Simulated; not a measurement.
# Na on Ta(110): change of the work function, part 5 of 6

Wanted: Δφ(θ) for Na/Ta(110), starting from the longbridge site.

Plane-wave DFT, PBE, built-in PAW (the session's first sound run).

So far, work function, upper face (eV): step 2 (the clean slab) 4.76; step 5 (adsorbate added, k-mesh 6×6×1, coverage 0.5 ML) 2.18; step 7 (the slab at 0.25 ML, atoms frozen) 2.00; step 8 (the substrate of the 0.25 ML cell alone) 4.78; step 9 (the adsorbate layer of the 0.25 ML cell alone) 2.86.

**11. The same run with other settings**

This step: plane-wave DFT, PBE, built-in PAW.

System of this step: Na/Ta(110). The cell holds 18 atoms: 16 Ta and 2 Na. Cell: a = 5.733 Å, b = 5.733 Å, c = 28.051 Å, α = 90.0°, β = 90.0°, γ = 70.5°. Vacuum lies along c.

A run with a changed input: it repeats the earlier run at 0.5 ML with scf.occupations.width from 0.1 removed and scf.occupations.method from fermi_dirac to tetrahedron_uncorrected.

Contents of input.yaml:

```yaml
crystal:
  lattice:
    - [4.6810468914, -3.31, 0.0]
    - [4.6810468914, 3.31, 0.0]
    - [0.0, 0.0, 28.0506511798]
  atoms:
    - { symbol: Ta, position: [0.0, 0.0, 0.3208481665] }
    - { symbol: Ta, position: [0.25, 0.25, 0.4042873506] }
    - { symbol: Ta, position: [0.0, 0.0, 0.4878985716] }
    - { symbol: Ta, position: [0.25, 0.25, 0.5680767763] }
    - { symbol: Ta, position: [0.0, 0.5, 0.3208481665] }
    - { symbol: Ta, position: [0.25, 0.75, 0.4042873506] }
    - { symbol: Ta, position: [0.0, 0.5, 0.4878985716] }
    - { symbol: Ta, position: [0.25, 0.75, 0.5680767763] }
    - { symbol: Ta, position: [0.5, 0.0, 0.3208481665] }
    - { symbol: Ta, position: [0.75, 0.25, 0.4042873506] }
    - { symbol: Ta, position: [0.5, 0.0, 0.4878985716] }
    - { symbol: Ta, position: [0.75, 0.25, 0.5680767763] }
    - { symbol: Ta, position: [0.5, 0.5, 0.3208481665] }
    - { symbol: Ta, position: [0.75, 0.75, 0.4042873506] }
    - { symbol: Ta, position: [0.5, 0.5, 0.4878985716] }
    - { symbol: Ta, position: [0.75, 0.75, 0.5680767763] }
    - { symbol: Na, position: [0.0, 0.0, 0.6791518335] }
    - { symbol: Na, position: [0.5, 0.5, 0.6791518335] }
kpoints:
  mp_grid: { grid: [6, 6, 1] }
hamiltonian:
  xc: pbe
scf:
  occupations: { method: tetrahedron_uncorrected }
  convergence: { dr2_threshold: 1.0e-08 }
efield:
  axis: 3
  dipole_correction: true
  ramp_position: 0.97
  ramp_width: 0.06
relax:
  f_tol: 0.02
  max_steps: 60
  constraints: [{ sites: [0, 1, 4, 5, 8, 9, 12, 13] }]
output:
  bader: true
  dos: { projected: true, e_range: [-8, 4] }
  write_potential: true
  write_density: true
  volumetric_format: npy
```

On the command line:

```sh
> dft run input.yaml --threads 4 --pin off --max-ram 12288MiB --backend cpu --events-out ev --progress --plain --runs-dir out
```

Numbers of over 12 decimals in the logs are rounded to 6 here.

Output:

```text
Warning: relax: with tetrahedron occupations the Hellmann–Feynman forces and the energy need not agree along the walk (scf.occupations.method in the input reference, under Limitations); prefer a smearing scheme for the relaxation and re-run the relaxed geometry with tetrahedron occupations for the final energies/DOS
band count auto-derived: 137 (N_el = 226.0; filled up to band 113; 136 by the electrons, moments and atoms)
[...]
Crystal: 18 atoms, lattice volume = 869.248 Å³
Basis set: ecut = 420 eV, 17049 PW (Γ), exchange–correlation on 80×80×384 points (8 copies of the dense FFT grid, shifted against one another)
Bands: 137, of which v1, the nominal top of the filled ones, is band 113 counted from 1 (112 counted from 0)
Symmetry: 8 space group operations
[...]
k-points: 13 of 36
[...]
SCF iter   1: F=—  HF=-161880.623127 eV  |F-HF|=—  |Δ(HF+E_count)|=         —  Δρ=5.76e-3  dr2=5.60e0  ethr=1.77e-3  p=0.464 e·Å  D=9.67e-2 V/Å  ΔV_dip=-2.71 eV  dr2_dipole=1.87e-1  V_vac-E_F(+/−)=2.24/4.96 eV  ⟨swp⟩=10.8  Hψ=8472  notcnv=0  defer=84
[...]
SCF iter  22: F=-161880.414813 eV  HF=-161880.414813 eV  |F-HF|=3.11e-9  |Δ(HF+E_count)|=  8.15e-10  Δρ=2.79e-7  dr2=2.78e-9  ethr=4.42e-12  p=0.383 e·Å  D=7.98e-2 V/Å  ΔV_dip=-2.24 eV  dr2_dipole=1.16e-9  V_vac-E_F(+/−)=2.60/4.84 eV  ⟨swp⟩=7.8  Hψ=9981  notcnv=0
SCF 1 converged in 22 iterations: F = -161880.414813 eV  dr2 = 2.78e-9
[...]
relax step   1: F+E_penalty+E_count = -161880.41481346 eV  Δ(F+E_penalty+E_count) = +0.000e0 eV  max|allowed force component| = 4.446e-1 eV/Å  Δτ_max = 0.0000 Å  (22 SCF iters, accepted)
[...]
SCF iter  22: F=-161880.510419 eV  HF=-161880.510419 eV  |F-HF|=4.37e-9  |Δ(HF+E_count)|=   1.05e-9  Δρ=4.99e-7  dr2=5.98e-9  ethr=4.42e-12  p=0.418 e·Å  D=8.70e-2 V/Å  ΔV_dip=-2.44 eV  dr2_dipole=7.68e-12  V_vac-E_F(+/−)=2.38/4.82 eV  ⟨swp⟩=17.6  Hψ=12960  notcnv=0
SCF 2 converged in 22 iterations: F = -161880.510419 eV  dr2 = 5.98e-9
[...]
relax step   2: F+E_penalty+E_count = -161880.51041913 eV  Δ(F+E_penalty+E_count) = -9.561e-2 eV  max|allowed force component| = 3.376e-1 eV/Å  Δτ_max = 0.1182 Å  (22 SCF iters, accepted)
[...]
SCF iter  29: F=-161880.601044 eV  HF=-161880.601044 eV  |F-HF|=2.18e-9  |Δ(HF+E_count)|=  5.24e-10  Δρ=1.57e-7  dr2=2.04e-9  ethr=3.20e-12  p=0.459 e·Å  D=9.55e-2 V/Å  ΔV_dip=-2.68 eV  dr2_dipole=6.57e-10  V_vac-E_F(+/−)=2.13/4.80 eV  ⟨swp⟩=9.1  Hψ=9516  notcnv=0
SCF 3 converged in 29 iterations: F = -161880.601044 eV  dr2 = 2.04e-9
[...]
relax step   3: F+E_penalty+E_count = -161880.60104437 eV  Δ(F+E_penalty+E_count) = -9.063e-2 eV  max|allowed force component| = 1.902e-1 eV/Å  Δτ_max = 0.1950 Å  (29 SCF iters, accepted)
[...]
relax step   4: F+E_penalty+E_count = -161880.60839625 eV  Δ(F+E_penalty+E_count) = -7.352e-3 eV  max|allowed force component| = 3.864e-2 eV/Å  Δτ_max = 0.0474 Å  (20 SCF iters, accepted)
SCF iter   1: F=—  HF=-161880.609692 eV  |F-HF|=—  |Δ(HF+E_count)|=         —  Δρ=4.61e-4  dr2=2.82e-2  ethr=4.05e-5  p=0.459 e·Å  D=9.56e-2 V/Å  ΔV_dip=-2.68 eV  dr2_dipole=6.67e-3  V_vac-E_F(+/−)=2.13/4.81 eV  ⟨swp⟩=3.1  Hψ=2670  notcnv=0  defer=200
[...]
SCF iter  17: F=-161880.609087 eV  HF=-161880.609087 eV  |F-HF|=1.06e-8  |Δ(HF+E_count)|=   3.55e-9  Δρ=4.60e-7  dr2=8.36e-9  ethr=4.42e-12  p=0.459 e·Å  D=9.55e-2 V/Å  ΔV_dip=-2.68 eV  dr2_dipole=3.34e-9  V_vac-E_F(+/−)=2.13/4.81 eV  ⟨swp⟩=11.8  Hψ=12756  notcnv=0
SCF 5 converged in 17 iterations: F = -161880.609087 eV  dr2 = 8.36e-9
relax step   5: F+E_penalty+E_count = -161880.60908677 eV  Δ(F+E_penalty+E_count) = -6.905e-4 eV  max|allowed force component| = 4.098e-3 eV/Å  Δτ_max = 0.0086 Å  (17 SCF iters, accepted)
[...]
SCF converged after 17 iterations
Stability not checked: this state was not tested for a lower state beside it, because the mixer in use, unlike msr1, does not test its closes by its own steps (another_mixer; see scf.mixing.algorithm and scf.lower_state_search)
Free energy (F): -161880.609087 eV
[...]
Internal energy: -161880.606762 eV  (E = F + TS)
E sigma→0 (E₀):  -161880.609087 eV
Entropy (-TS):   -0.002325 eV (-0.129 meV/atom)
Fermi energy:    4.455456 eV
Dipole field:    D = 0.095462 V/Å  (p = 0.458577 e·Å, saw-weighted, corrected)
Work function:   Φ+ = 2.1306 eV   Φ− = 4.8084 eV
[...]
--- Forces (eV/Å), atoms counted from 1 ---
  atom   1  Ta    -0.00000000    -0.00000000     0.40311623
  atom   2  Ta     0.00000000    -0.00000000    -0.38450537
  atom   3  Ta    -0.00000000    -0.00000000     0.00292799
  atom   4  Ta     0.00000000    -0.00000000    -0.00016236
  atom   5  Ta    -0.00000000     0.00000000     0.40152045
  atom   6  Ta     0.00000000    -0.00000000    -0.42857506
  atom   7  Ta    -0.00000000    -0.00000000     0.00409816
  atom   8  Ta     0.00000000     0.00000000    -0.00247377
  atom   9  Ta    -0.00000000     0.00000000     0.40152045
  atom  10  Ta     0.00000000    -0.00000000    -0.42857506
  atom  11  Ta    -0.00000000    -0.00000000     0.00409816
  atom  12  Ta     0.00000000     0.00000000    -0.00247377
  atom  13  Ta    -0.00000000    -0.00000000     0.40311623
  atom  14  Ta     0.00000000    -0.00000000    -0.38450537
  atom  15  Ta    -0.00000000    -0.00000000     0.00292799
  atom  16  Ta     0.00000000     0.00000000    -0.00016236
  atom  17  Na    -0.00000000     0.00000000     0.00404252
  atom  18  Na    -0.00000000     0.00000000     0.00404252
  max |Σ_I F_I| component: 2.24e-5 eV/Å
--- Band table (eV; the first three rows and the last of 13) ---
  k-point 0: bands = [... 109 lower, 4.5231, 4.5978, 4.7999, 4.8831, 5.0267, 5.3957, 5.5004, 5.5042, ... 20 higher]
  k-point 1: bands = [... 109 lower, 4.3905, 4.4829, 4.6517, 4.8226, 4.8540, 5.0415, 5.0991, 5.2171, ... 20 higher]
  k-point 2: bands = [... 109 lower, 4.1573, 4.2310, 4.2579, 4.2975, 4.4073, 4.4405, 4.5141, 4.5520, ... 20 higher]
  k-point 12: bands = [... 109 lower, 4.3451, 4.4483, 4.5546, 4.6011, 4.6066, 4.6207, 4.7252, 4.8171, ... 20 higher]
--- Relaxed structure (5 steps of the walk, 5 accepted, 0 SCFs on fresh bases) ---
  F+E_penalty+E_count = -161880.60908677 eV   max|allowed force component| = 4.098e-3 eV/Å
  atoms:
    - { symbol: Ta, position: [0.0, 0.0, 0.3208481665] }
    - { symbol: Ta, position: [0.250000, 0.250000, 0.404287] }
    - { symbol: Ta, position: [1.6910594532321417e-19, 1.6910594532321465e-19, 0.486882] }
    - { symbol: Ta, position: [0.250000, 0.250000, 0.570398] }
    - { symbol: Ta, position: [-2.7755575615628914e-17, 0.5, 0.3208481665] }
    - { symbol: Ta, position: [0.25, 0.750000, 0.404287] }
    - { symbol: Ta, position: [-2.7755575615628914e-17, 0.5, 0.488195] }
    - { symbol: Ta, position: [0.25, 0.750000, 0.567277] }
    - { symbol: Ta, position: [0.5, -2.7755575615628914e-17, 0.3208481665] }
    - { symbol: Ta, position: [0.750000, 0.25, 0.404287] }
    - { symbol: Ta, position: [0.5, -2.7755575615628914e-17, 0.488195] }
    - { symbol: Ta, position: [0.750000, 0.25, 0.567277] }
    - { symbol: Ta, position: [0.500000, 0.500000, 0.3208481665] }
    - { symbol: Ta, position: [0.750000, 0.750000, 0.404287] }
    - { symbol: Ta, position: [0.500000, 0.500000, 0.486882] }
    - { symbol: Ta, position: [0.750000, 0.750000, 0.570398] }
    - { symbol: Na, position: [2.0990965284087517e-18, 2.0990965284087486e-18, 0.666531] }
    - { symbol: Na, position: [0.500000, 0.500000, 0.666531] }
--- Bader charges: 18 sites ---
  site symbol  charge [e]  shift [e]
     0     Ta     -0.1100     0.0000
     1     Ta      0.1132     0.0000
     2     Ta      0.0785     0.0000
     3     Ta     -0.2996     0.0001
     4     Ta     -0.1130     0.0000
     5     Ta      0.1083     0.0000
     6     Ta      0.1207     0.0000
     7     Ta     -0.4334     0.0001
     8     Ta     -0.1130     0.0000
     9     Ta      0.1083     0.0000
    10     Ta      0.1207     0.0000
    11     Ta     -0.4334     0.0001
    12     Ta     -0.1100     0.0000
    13     Ta      0.1131     0.0000
    14     Ta      0.0785     0.0000
    15     Ta     -0.2996     0.0001
    16     Na      0.5355     0.0002
    17     Na      0.5355     0.0002
  estimated error of the sums over rays = 8.1e-4 e
```

It took 8.2 min on 4 threads of Arm Neoverse V1, shared host; peak memory 2.8 GiB.

Step by step:

```csv
step,energy less that of the first step (eV),largest force component (eV/Å)
1,0.0000,0.4446
2,-0.0956,0.3376
3,-0.1862,0.1902
4,-0.1936,0.0386
5,-0.1943,0.0041
```

Forces are held to the 8 operations that the run works with; a distortion that breaks them can't arise in this run.

The atoms that moved most (Å):

```csv
atom,dx,dy,dz,length
Na18,0.000,0.000,-0.354,0.354
Na17,0.000,0.000,-0.354,0.354
Ta4,0.000,0.000,0.065,0.065
Ta16,0.000,0.000,0.065,0.065
Ta3,0.000,0.000,-0.029,0.029
Ta15,0.000,0.000,-0.029,0.029
Ta8,0.000,0.000,-0.022,0.022
Ta12,0.000,0.000,-0.022,0.022
```

Final coordinates:

```cif
data_structure
_symmetry_space_group_name_H-M 'P 1'
_symmetry_Int_Tables_number 1
_cell_length_a 5.7331
_cell_length_b 5.7331
_cell_length_c 28.0507
_cell_angle_alpha 90.000
_cell_angle_beta 90.000
_cell_angle_gamma 70.529
_cell_volume 869.25
loop_
_atom_site_label
_atom_site_type_symbol
_atom_site_fract_x
_atom_site_fract_y
_atom_site_fract_z
_atom_site_occupancy
Ta1 Ta 0.00000 0.00000 0.32085 1
Ta2 Ta 0.25000 0.25000 0.40429 1
Ta3 Ta 0.00000 0.00000 0.48688 1
Ta4 Ta 0.25000 0.25000 0.57040 1
Ta5 Ta 0.00000 0.50000 0.32085 1
Ta6 Ta 0.25000 0.75000 0.40429 1
Ta7 Ta 0.00000 0.50000 0.48820 1
Ta8 Ta 0.25000 0.75000 0.56728 1
Ta9 Ta 0.50000 0.00000 0.32085 1
Ta10 Ta 0.75000 0.25000 0.40429 1
Ta11 Ta 0.50000 0.00000 0.48820 1
Ta12 Ta 0.75000 0.25000 0.56728 1
Ta13 Ta 0.50000 0.50000 0.32085 1
Ta14 Ta 0.75000 0.75000 0.40429 1
Ta15 Ta 0.50000 0.50000 0.48688 1
Ta16 Ta 0.75000 0.75000 0.57040 1
Na17 Na 0.00000 0.00000 0.66653 1
Na18 Na 0.50000 0.50000 0.66653 1
```

Numbers from this step:

- work function, upper face: 2.131 eV
- work function, lower face: 4.808 eV
- dipole along the normal: 0.4586 e·Å
- step between the vacuum levels: -2.678 eV

The density of states has structure finer than the step of the table below, so its rows give means over 0.25 eV, whole bins alone (the curve runs from -8 to 1.89 eV). Peaks (eV: height): -1.560: 44.5, -1.440: 45.9, -1.230: 43.2, -1.050: 36.5, -0.660: 28.5, -0.270: 32.2, -0.090: 31.2.

The density of states by energy, zero at the Fermi level; means over each step:

```csv
energy (eV),density of states (states/eV a cell)
-7.75,0
-7.50,0.144
-7.25,0.879
-7.00,0.852
-6.75,0.944
-6.50,0.945
-6.25,1.77
-6.00,2.27
-5.75,2.42
-5.50,2.50
-5.25,1.47
-5.00,3.18
-4.75,4.64
-4.50,4.98
-4.25,6.43
-4.00,9.50
-3.75,11.4
-3.50,9.66
-3.25,14.3
-3.00,17.9
-2.75,15.6
-2.50,10.9
-2.25,10.8
-2.00,9.72
-1.75,10.1
-1.50,32.1
-1.25,29.4
-1.00,24.8
-0.75,24.4
-0.50,22.7
-0.25,27.8
0.00,24.2
0.25,16.9
0.50,15.2
0.75,14.3
1.00,14.4
1.25,11.5
1.50,12.0
1.75,12.0
```

Projected DOS per atom over height of the atomic layer and energy from the Fermi level. Layers: Ta4 Ta4 Ta4 Ta4 Na2 from below.

Ten even steps from '_' (0.00 states/eV) to '@' (1.98 states/eV), each cell a mean:
```
==::..--__
--::::==..
==::::++::
++----++::
%%**##%%..
@@**++**__
%%##**##__
##%%%%@@..
::..::==--
--------__
==++++==__
--======__
::----::__
..::::..__
........__
__________
__________
__________
__________
__________
__________
__________
```
Columns: height of the atomic layer (Å) from 9 to 18.7 (not evenly spaced); rows upwards: energy from the Fermi level (eV) from -7.96 to 1.84.

```csv
quantity,this run,earlier run,difference
"work function, upper face (eV)",2.131,2.176,-0.046
"work function, lower face (eV)",4.808,4.777,0.031
dipole along the normal (e·Å),0.4586,0.4454,0.013
```

What moves beyond 0.01 in its unit (for the dipole 0.5 % and 5e-5 e·Å): dipole along the normal (+0.0131 e·Å), work function, upper face (-0.0457 eV) and work function, lower face (+0.0311 eV).

(Continued in part 6 of 6.)

[Logs are printed without paths, hosts, clocks, repeated set-up lines and the standing remarks that a program may print on its own settings, such as how far it seeks lower states.]

[Hosts, paths, dates, database ids (printed as entryN), source tags and the programs' standing remarks are cut or masked in the printed files.]

[Maps of the electrostatic potential energy from the program leave out the sawtooth potential of an applied field or a dipole correction, so their vacuum need not be flat; planar profiles and work functions include it.]

[The density of states shown here was stored with 400 of the rows of the run's finer table, so its peaks can read low, often by over a quarter, or be missed, and its means over a window can be off by a tenth or more.]
